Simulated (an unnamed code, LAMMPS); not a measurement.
# Liquid (Cs,Li)Cl at 1400 K (68 atoms): cost and accuracy of settings, part 3 of 4

One fixed geometry of liquid (Cs,Li)Cl at 1400 K (68 atoms) is solved on a ladder of settings. A setting counts as converged where the r.m.s. difference of forces stays under 1 % of the r.m.s. force.

unnamed code; Kohn-Sham DFT, PBE, PAW (set soft_2), plane waves.

The cell: 22 Cs, 12 Li and 34 Cl. The network of bonds at the start is that of the classical potential that made the cell. The ion parameters were fitted for water, not for melts. Only the Γ point is sampled, in a cell whose shortest periodic width is 15 Å. No spin–orbit coupling is included.

So far. Step 6 (R2SCAN+rVV10 (500 eV)): Forces differ from the reference by 42 meV/Å r.m.s., 7.4 % of their size; the pressure by -0.45 GPa and the gap by +0.47 eV. It took 96 s and 8 cycles; the reference's time can't be set against it, since the two runs asked for unlike analyses. Step 7 (Charge +1 (smearing 0.025 eV, spin polarised)): Forces differ from the reference by 41 meV/Å r.m.s., 7.2 % of their size.

### Step 8. Spin polarised

Spin is switched on, but no starting moments are typed.

File input.yaml:

```yaml
crystal:
  lattice:
    - [14.5073, 0.0, 0.0]
    - [0.0, 14.5073, 0.0]
    - [0.0, 0.0, 14.5073]
  atoms:
    [... the 68 atom lines of step 3 ...]
kpoints:
  mp_grid: { grid: [1, 1, 1] }
hamiltonian:
  xc: pbe
scf:
  occupations: { method: fermi_dirac, width: 0.121 }
  lower_state_search: "off"
output:
  forces: true
  stress: true
  populations: true
  dos:
    method: { smearing: { sigma: 0.15 } }
    de: 0.1
    projected: { site_lists: { Cl: [Cl], Cs: [Cs], Li: [Li] } }
  eigenvalues: true
magnetization:
  spin_polarized: true
```

Command:

```
$ dft run input.yaml --threads 8 --pin off --max-ram 15872MiB --backend cpu --events-out ev --progress --plain --runs-dir out
```

Numbers of over 12 decimals in the logs are rounded to 6 here.

What it wrote:

```text
[...]
Crystal: 68 atoms, lattice volume = 3053.232 Å³
Basis set: ecut = 420 eV, 59757 PW (Γ), exchange–correlation on 200×200×200 points (8 copies of the dense FFT grid, shifted against one another)
Bands: 309, of which v1, the nominal top of the filled ones, is band 236 counted from 1 (235 counted from 0)
Symmetry: 1 space group operations
[...]
k-points: 1
[...]
SCF iter   1: F=—  HF=-164051.003075 eV  |F-HF|=—  |Δ(HF+E_count)|=         —  Δρ=1.39e-2 (↑1.39e-2 ↓1.39e-2)  dr2=5.86e1  dr2_m=0.00e0  M=0.000 μB ∫|m|=0.000 μB  β_m=0.30  ethr=3.10e-3  ⟨swp⟩=12.0  Hψ=1948  notcnv=0
[...]
SCF iter   3: F=—  HF=-164029.492005 eV  |F-HF|=—  |Δ(HF+E_count)|=    8.19e0  Δρ=2.10e-3 (↑2.10e-3 ↓2.10e-3)  dr2=2.05e0  dr2_m=0.00e0  M=0.000 μB ∫|m|=0.000 μB  β_m=0.68  ethr=3.10e-3  ⟨swp⟩=4.0  Hψ=1010  notcnv=0  defer=29
[...]
SCF iter  11: F=—  HF=-164029.431178 eV  |F-HF|=—  |Δ(HF+E_count)|=   3.43e-6  Δρ=1.35e-6 (↑1.35e-6 ↓1.35e-6)  dr2=4.26e-7  dr2_m=0.00e0  M=0.000 μB ∫|m|=0.000 μB  β_m=0.92  ethr=1.04e-9  ⟨swp⟩=2.0  Hψ=447  notcnv=0  defer=41
SCF iter  12: F=-164029.431178 eV  HF=-164029.431178 eV  |F-HF|=1.75e-9  |Δ(HF+E_count)|=   9.14e-8  Δρ=4.30e-7 (↑4.30e-7 ↓4.30e-7)  dr2=4.37e-8  dr2_m=0.00e0  M=0.000 μB ∫|m|=0.000 μB  ethr=2.12e-11  ⟨swp⟩=18.0  Hψ=1955  notcnv=0
SCF 1 converged in 12 iterations: F = -164029.431178 eV  dr2 = 4.37e-8
[...]
SCF converged after 12 iterations
Magnetization: 0.0000 μB (236.0000 up, 236.0000 down)
Absolute magnetization: 0.0000 μB (∫|ρ↑−ρ↓|)
[...]
Per-site moments (μB) at R_I (Å): [(0.0, 1.337431), (0.0, 1.181314), (0.0, 1.257254), (0.0, 1.253822), (0.0, 1.200694), (0.0, 1.240332), (0.0, 1.287654), (0.0, 1.147330), [...]
Free energy (F): -164029.431178 eV
[...]
Internal energy: -164029.431150 eV  (E = F + TS)
E sigma→0 (E₀):  -164029.431164 eV
Entropy (-TS):   -0.000029 eV (-0.000 meV/atom)
Fermi energy:    2.131855 eV
[...]
Σ components = -164029.431178   (vs F -164029.431178, Δ=0.00e0)
--- Forces (eV/Å), atoms counted from 1 ---
  atom   1  Cs     0.19106584    -0.23771805     0.27802347
  atom   2  Cs     1.27286997    -0.44090974     0.94301756
  atom   3  Cs     0.35359108     0.39479765    -0.65669966
  atom   4  Cs     0.01604540    -0.06341206     0.89248057
[...]
atom  68  Cl    -0.21261563    -0.24937658     0.31722362
  max |Σ_I F_I| component: 2.34e-5 eV/Å
--- Stress (GPa, compression-positive) ---
        1.103352       0.021640      -0.021225
        0.021640       0.648812       0.104318
       -0.021225       0.104319       1.347141
  P = ⅓ Tr σ = 1.0331 GPa (10.331 kbar)
--- Band table (eV) ---
[...]
--- Löwdin populations: 68 sites ---
  site symbol       q [e]    m [muB]
     0     Cs      8.1418     0.0000
     1     Cs      8.1443     0.0000
     2     Cs      8.1557     0.0000
[...]
67     Cl      7.6908     0.0000
  spilling = 0.005740 (of n_electrons = 472.000000)
```

Run time: 13 s. Hardware: 8 threads of Intel Xeon Platinum 8559C (Emerald Rapids), shared host; peak memory 4.9 GiB; 97 s of CPU time.

Keys that differ from the reference: magnetization.spin_polarized = true and scf.lower_state_search = "off".

Forces differ from the reference by 0.009 meV/Å r.m.s., 0.0016 % of their size. It took 13 s and 12 cycles; the reference's time can't be set against it, since the two runs asked for unlike analyses. The run ended on the unpolarised solution; from a start without moments that doesn't show that none is preferred.

The run gave:

```
free energy                                      : -164029.4312 eV
free energy per atom                             : -2412.1975 eV/atom
SCF cycles                                       : 12
pressure                                         : 1.033 GPa
r.m.s. force component                           : 0.566 eV/Å
longest force                                    : 2.032 eV/Å
Fermi energy                                     : 2.132 eV
gap (highest filled to lowest empty level) : 3.127 eV
spilling of the projection                       : 0.00574
```

Length of the force by element:

| element | coordination | atoms | mean length of the force (eV/Å) | spread | least | most |
| --- | --- | --- | --- | --- | --- | --- |
| Cl | all | 34 | 0.817 | 0.498 | 0.0635 | 1.91 |
| Cs | all | 22 | 1.04 | 0.494 | 0.413 | 2.03 |
| Li | all | 12 | 0.632 | 0.207 | 0.333 | 1.03 |

Löwdin charges by element (they lack the spilled electrons, 0.040 e an atom on average):

| element | coordination | atoms | mean charge (e) | spread | least | most |
| --- | --- | --- | --- | --- | --- | --- |
| Cl | all | 34 | -0.726 | 0.0223 | -0.779 | -0.691 |
| Cs | all | 22 | 0.852 | 0.0109 | 0.830 | 0.873 |
| Li | all | 12 | 0.72 | 0.0254 | 0.682 | 0.772 |

Density of states as counts of states in windows of 1 eV (from the Fermi level), total and the larger projections:

| from (eV) | to (eV) | total up | total down | Cl p | Cs p | Cs s | Cl s |
| --- | --- | --- | --- | --- | --- | --- | --- |
| -18 | -17 | 0.0 | 0.0 | 0.0 | 0.0 | 0.0 | 0.0 |
| -17 | -16 | 0.2 | 0.2 | 0.0 | 0.0 | 0.0 | 0.4 |
| -16 | -15 | 11.4 | 11.4 | 0.0 | 0.4 | 0.6 | 21.1 |
| -15 | -14 | 20.1 | 20.1 | 0.0 | 0.5 | 1.0 | 38.0 |
| -14 | -13 | 2.3 | 2.3 | 0.0 | 0.1 | 0.1 | 4.5 |
| -13 | -10 | 0.0 | 0.0 | 0.0 | 0.0 | 0.0 | 0.0 |
| -10 | -9 | 15.3 | 15.3 | 0.9 | 29.3 | 0.1 | 0.2 |
| -9 | -8 | 45.3 | 45.3 | 3.0 | 86.6 | 0.2 | 0.6 |
| -8 | -7 | 5.4 | 5.4 | 0.4 | 10.3 | 0.0 | 0.2 |
| -7 | -5 | 0.0 | 0.0 | 0.0 | 0.0 | 0.0 | 0.0 |
| -5 | -4 | 8.0 | 8.0 | 14.8 | 0.2 | 0.2 | 0.0 |
| -4 | -3 | 41.2 | 41.2 | 77.2 | 1.7 | 1.2 | 0.1 |
| -3 | -2 | 46.2 | 46.2 | 87.9 | 2.2 | 0.8 | 0.1 |
| -2 | -1 | 6.6 | 6.6 | 12.7 | 0.2 | 0.1 | 0.0 |
| -1 | 1 | 0.0 | 0.0 | 0.0 | 0.0 | 0.0 | 0.0 |
| 1 | 2 | 1.0 | 1.0 | 0.0 | 0.0 | 1.3 | 0.2 |
| 2 | 3 | 9.4 | 9.4 | 0.8 | 0.2 | 8.6 | 0.7 |
| 3 | 4 | 26.2 | 26.2 | 1.3 | 0.2 | 12.3 | 0.7 |

Between -26 and -18 eV lie 44 more states.

The stored curve holds about 448 of the 472 electrons; the rest, give or take the few that broadening carries across the Fermi level, lie in deeper levels below its range.

The levels nearest the highest filled one (over half full), pooled over k-points and spins:

| level less the highest filled one (eV) | occupation |
| --- | --- |
| -0.0826 | 1 |
| -0.0826 | 1 |
| -0.0456 | 1 |
| -0.0456 | 1 |
| 0 | 1 |
| 0 | 1 |
| 3.13 | 0 |
| 3.13 | 0 |
| 3.79 | 0 |
| 3.79 | 0 |
| 3.91 | 0 |
| 3.91 | 0 |

### Step 9. Cutoff 500 eV

The basis is enlarged, to see how much basis error the reference still holds. It goes from 420 to 500 eV.

Edit input.yaml of step 8 so:

```diff
@@ -13,3 +13,2 @@
   occupations: { method: fermi_dirac, width: 0.121 }
-  lower_state_search: "off"
 output:
@@ -23,3 +22,3 @@
   eigenvalues: true
-magnetization:
-  spin_polarized: true
+basis:
+  ecutwfc: "500 eV"
```

What it wrote:

```text
[...]
Crystal: 68 atoms, lattice volume = 3053.232 Å³
Basis set: ecut = 500 eV, 77605 PW (Γ), exchange–correlation on 216×216×216 points (8 copies of the dense FFT grid, shifted against one another)
Bands: 309, of which v1, the nominal top of the filled ones, is band 236 counted from 1 (235 counted from 0)
Symmetry: 1 space group operations
[...]
k-points: 1
[...]
SCF iter   1: F=—  HF=-164029.448833 eV  |F-HF|=—  |Δ(HF+E_count)|=         —  Δρ=9.29e-4  dr2=8.32e-2  ethr=1.77e-3  ⟨swp⟩=12.0  Hψ=1909  notcnv=0
[...]
SCF iter   6: F=—  HF=-164029.435185 eV  |F-HF|=—  |Δ(HF+E_count)|=   2.33e-3  Δρ=3.33e-6  dr2=5.87e-7  ethr=2.20e-9  ⟨swp⟩=2.0  Hψ=543  notcnv=0  defer=1
SCF iter   7: F=-164029.435186 eV  HF=-164029.435186 eV  |F-HF|=4.28e-8  |Δ(HF+E_count)|=   2.60e-7  Δρ=1.27e-6  dr2=8.88e-8  ethr=2.12e-11  ⟨swp⟩=15.0  Hψ=1726  notcnv=0
SCF 1 converged in 7 iterations: F = -164029.435186 eV  dr2 = 8.88e-8
[...]
SCF converged after 7 iterations
Free energy (F): -164029.435186 eV
[...]
Internal energy: -164029.435157 eV  (E = F + TS)
E sigma→0 (E₀):  -164029.435171 eV
Entropy (-TS):   -0.000029 eV (-0.000 meV/atom)
Fermi energy:    2.131830 eV
[...]
Σ components = -164029.435186   (vs F -164029.435186, Δ=0.00e0)
--- Forces (eV/Å), atoms counted from 1 ---
  atom   1  Cs     0.19105107    -0.23772132     0.27800605
  atom   2  Cs     1.27280745    -0.44089596     0.94301019
  atom   3  Cs     0.35357974     0.39477015    -0.65670434
  atom   4  Cs     0.01603242    -0.06339320     0.89245455
[...]
atom  68  Cl    -0.21262349    -0.24941434     0.31721613
  max |Σ_I F_I| component: 7.15e-5 eV/Å
--- Stress (GPa, compression-positive) ---
        1.103242       0.021645      -0.021233
        0.021645       0.648696       0.104329
       -0.021233       0.104329       1.346999
  P = ⅓ Tr σ = 1.0330 GPa (10.330 kbar)
--- Band table (eV) ---
[...]
--- Löwdin populations: 68 sites ---
  site symbol       q [e]
     0     Cs      8.1417
     1     Cs      8.1442
     2     Cs      8.1557
[...]
67     Cl      7.6908
  spilling = 0.005740 (of n_electrons = 472.000000)
```

Run time: 11 s. Hardware: 8 threads; peak memory 3.9 GiB; 77 s of CPU time.

Forces differ from the reference by 0.02 meV/Å r.m.s., 0.0036 % of their size, well within a tolerance of 1 %; the energy by -0.059 meV/atom.

### Step 10. A repeat

The input is that of the reference in all keys that bear on the result, so the run is a repeat.

Edit input.yaml of step 9 so:

```diff
@@ -22,3 +22 @@
   eigenvalues: true
-basis:
-  ecutwfc: "500 eV"
```

What it wrote:

```text
[...]
Crystal: 68 atoms, lattice volume = 3053.232 Å³
Basis set: ecut = 420 eV, 59757 PW (Γ), exchange–correlation on 200×200×200 points (8 copies of the dense FFT grid, shifted against one another)
Bands: 309, of which v1, the nominal top of the filled ones, is band 236 counted from 1 (235 counted from 0)
Symmetry: 1 space group operations
[...]
k-points: 1
[...]
SCF iter   1: F=—  HF=-164029.450785 eV  |F-HF|=—  |Δ(HF+E_count)|=         —  Δρ=9.28e-4  dr2=8.32e-2  ethr=1.77e-3  ⟨swp⟩=11.0  Hψ=1866  notcnv=0
[...]
SCF iter   7: F=-164029.431178 eV  HF=-164029.431178 eV  |F-HF|=3.87e-8  |Δ(HF+E_count)|=   2.34e-7  Δρ=1.30e-6  dr2=9.05e-8  ethr=2.12e-11  ⟨swp⟩=15.0  Hψ=1725  notcnv=0
SCF 1 converged in 7 iterations: F = -164029.431178 eV  dr2 = 9.05e-8
[...]
SCF converged after 7 iterations
Free energy (F): -164029.431178 eV
[...]
Internal energy: -164029.431149 eV  (E = F + TS)
E sigma→0 (E₀):  -164029.431164 eV
Entropy (-TS):   -0.000029 eV (-0.000 meV/atom)
Fermi energy:    2.131846 eV
[...]
--- Forces (eV/Å), atoms counted from 1 ---
  atom   1  Cs     0.19105706    -0.23771788     0.27801511
  atom   2  Cs     1.27286853    -0.44090242     0.94303815
  atom   3  Cs     0.35359361     0.39478256    -0.65670974
  atom   4  Cs     0.01603880    -0.06340617     0.89247253
  atom   5  Cs     0.61199036     0.81041673    -0.05616024
  atom   6  Cs     0.53461635    -0.00809140    -0.18816141
  atom   7  Cs    -0.11493609     0.03834926    -0.48665239
  atom   8  Cs    -0.42807909    -0.47125610     1.70369757
  atom   9  Cs    -0.25041546    -0.38807388    -0.40574508
  atom  10  Cs    -0.73586577     1.35867030     1.32002110
  atom  11  Cs     0.42898241     0.44305649     0.33544381
  atom  12  Cs    -0.83115808    -0.19059573     0.22388524
  atom  13  Cs    -0.71744278     0.73089557     0.31804685
  atom  14  Cs    -0.30292484    -0.45718044    -0.40535838
[...]
atom  67  Cl    -0.62359404     0.03327888    -0.43139191
  atom  68  Cl    -0.21261398    -0.24938848     0.31721617
  max |Σ_I F_I| component: 1.11e-4 eV/Å
--- Stress (GPa, compression-positive) ---
        1.103355       0.021643      -0.021227
        0.021642       0.648815       0.104322
       -0.021227       0.104322       1.347146
  P = ⅓ Tr σ = 1.0331 GPa (10.331 kbar)
--- Band table (eV) ---
[...]
--- Löwdin populations: 68 sites ---
  site symbol       q [e]
     0     Cs      8.1418
     1     Cs      8.1443
     2     Cs      8.1557
[...]
67     Cl      7.6908
  spilling = 0.005740 (of n_electrons = 472.000000)
```

Run time: 8.5 s. Hardware: 8 threads; peak memory 3.2 GiB; 60 s of CPU time.

Forces differ from the reference by 0 meV/Å r.m.s., 1.0e-4 % of their size.

### Step 11. All settings compared

Each row is set against the plane-wave reference (Kohn-Sham DFT, PBE, PAW (set soft_2), plane waves; r.m.s. force component 0.566 eV/Å). Energies are set beside the reference only for runs with its functional, potentials and electron count. The program adds a Pulay correction for the finite basis to its stress, so pressure follows the cutoff otherwise than in a code without one. Times are for 8 threads of Intel Xeon Platinum 8559C (Emerald Rapids), shared host. The reference's time includes ELF and grids, which some other runs skip.

| run | Δ force, r.m.s. (meV/Å) | share of r.m.s. force (%) | Δ energy (meV/atom) | Δ pressure (GPa) | Δ gap (eV) | cycles | time | host memory (GiB) |
| --- | --- | --- | --- | --- | --- | --- | --- | --- |
| reference | - | - | - | - | - | 7 | 9.5 s | 3.2 |
| norm-conserving potentials (1034 eV) | 0.513 | 0.0906 | - | -0.0025 | -3.0e-4 | 11 | 36 s | 9.7 |
| support functions low | 0.445 | 0.0786 | -0.321 | 0.0067 | -0.001 | 15 | 50 s | 3.3 |
| r2SCAN+rVV10 (500 eV) | 41.6 | 7.36 | - | -0.453 | 0.474 | 8 | 96 s | 9.4 |
| charge +1 (smearing 0.025 eV, spin polarised) | 41.0 | 7.25 | - | - | - | 36 | 31 s | 5.3 |
| spin polarised § | 0.009 | 0.0016 | 0 | 0 | 0 | 12 | 13 s | 4.9 |
| cutoff 500 eV | 0.02 | 0.0036 | -0.0589 | -1.0e-4 | 1.0e-4 | 7 | 11 s | 3.9 |
| repeat of the reference | 0 | 1.0e-4 | 0 | 0 | 0 | 7 | 8.5 s | 3.2 |

§ No starting moments were typed, so this run doesn't test for magnetism.

### Step 12. What the reference run shows

With the settings judged, the reference run is read for its physics.

Length of the force by element:

| element | coordination | atoms | mean length of the force (eV/Å) | spread | least | most |
| --- | --- | --- | --- | --- | --- | --- |
| Cl | all | 34 | 0.817 | 0.498 | 0.0635 | 1.91 |
| Cs | all | 22 | 1.04 | 0.494 | 0.413 | 2.03 |
| Li | all | 12 | 0.632 | 0.207 | 0.333 | 1.03 |

Löwdin charges by element (they lack the spilled electrons, 0.040 e an atom on average):

| element | coordination | atoms | mean charge (e) | spread | least | most |
| --- | --- | --- | --- | --- | --- | --- |
| Cl | all | 34 | -0.726 | 0.0223 | -0.779 | -0.691 |
| Cs | all | 22 | 0.852 | 0.0109 | 0.830 | 0.873 |
| Li | all | 12 | 0.72 | 0.0254 | 0.682 | 0.772 |

Density of states as counts of states in windows of 1 eV (from the Fermi level), total and the larger projections:

| from (eV) | to (eV) | total | Cl p | Cs p | Cs s |
| --- | --- | --- | --- | --- | --- |
| -14 | -13 | 4.6 | 0.0 | 0.1 | 0.1 |
| -13 | -10 | 0.0 | 0.0 | 0.0 | 0.0 |
| -10 | -9 | 30.6 | 0.9 | 29.3 | 0.1 |
| -9 | -8 | 90.6 | 3.0 | 86.6 | 0.2 |
| -8 | -7 | 10.9 | 0.4 | 10.3 | 0.0 |
| -7 | -6 | 0.0 | 0.0 | 0.0 | 0.0 |
| -6 | -5 | 0.1 | 0.0 | 0.0 | 0.0 |
| -5 | -4 | 16.0 | 14.8 | 0.2 | 0.2 |
| -4 | -3 | 82.4 | 77.2 | 1.7 | 1.2 |
| -3 | -2 | 92.4 | 87.9 | 2.2 | 0.8 |
| -2 | -1 | 13.2 | 12.7 | 0.2 | 0.1 |
| -1 | 1 | 0.0 | 0.0 | 0.0 | 0.0 |
| 1 | 2 | 2.1 | 0.0 | 0.0 | 1.3 |
| 2 | 3 | 18.7 | 0.8 | 0.2 | 8.6 |
| 3 | 4 | 52.3 | 1.3 | 0.2 | 12.3 |

Between -26 and -14 eV lie 107 more states.

The stored curve holds about 448 of the 472 electrons; the rest, give or take the few that broadening carries across the Fermi level, lie in deeper levels below its range.

The levels nearest the highest filled one (over half full), pooled over k-points and spins:

| level less the highest filled one (eV) | occupation |
| --- | --- |
| -0.253 | 2 |
| -0.223 | 2 |
| -0.143 | 2 |
| -0.0826 | 2 |
| -0.0456 | 2 |
| 0 | 2 |
| 3.13 | 0 |
| 3.79 | 0 |
| 3.91 | 0 |
| 4.06 | 0 |
| 4.14 | 0 |
| 4.23 | 0 |

Electrostatic potential energy in the ac plane at fractional y = 0.854, with atoms of Cs and Li and Cl within 0.2 Å of it. With pseudopotentials it is smooth inside the atoms' cores, unlike the true potential.

Ten even steps from '0' (-24 eV) to '9' (7 eV), each cell a mean:
```
99999999999999999999887788999999999987899
99999999999998889999999999999999999987889
99999999999988888888999999999999999998889
99999999999999999888999999999999999998889
99999999999999999998877788999999999999999
99999999999999999987311147899999999999999
99999999999999999984011004899988899999999
99999999999997668985100015888863368999999
99999999999960002798643468898730037863248
99999999999960002799988899888875478840016
99999999999997668999999998622588999975468
88778899999999999999999998522589999999999
42113688999999999999999999988899999999987
00000378999999999999999999999999999999985
10000478899999999999999999999999999999986
64335788999999999999999999999999999987788
88888899999999999999999999999999999720016
99999999999999999999999999999999999600005
99999999999999999998999999999999999853358
88889999999999999999888888999999999999998
43478999999999999998643357889999999999987
00158999999999999986100003789999999999875
54578999999999999985101102789999999999987
88899999999999999987521136889999999999999
```
Columns run along a (14.5 Å; values clipped at the 3rd and 97th percentile), rows up along c (14.5 Å). Atoms in or near the plane, at fractional coordinates: Cs at (0.54, 0.71), Cs at (0.55, 0.07), Li at (0.77, 0.64), Li at (0.03, 0.10), Cl at (0.92, 0.27), Cl at (0.35, 0.62).

(Continued in part 4 of 4.)

[Logs are printed without paths, hosts, clocks, repeated set-up lines and the standing remarks that a program may print on its own settings, such as how far it seeks lower states.]

[Hosts, paths, dates, database ids (printed as entryN), source tags and the programs' standing remarks are cut or masked in the printed files.]
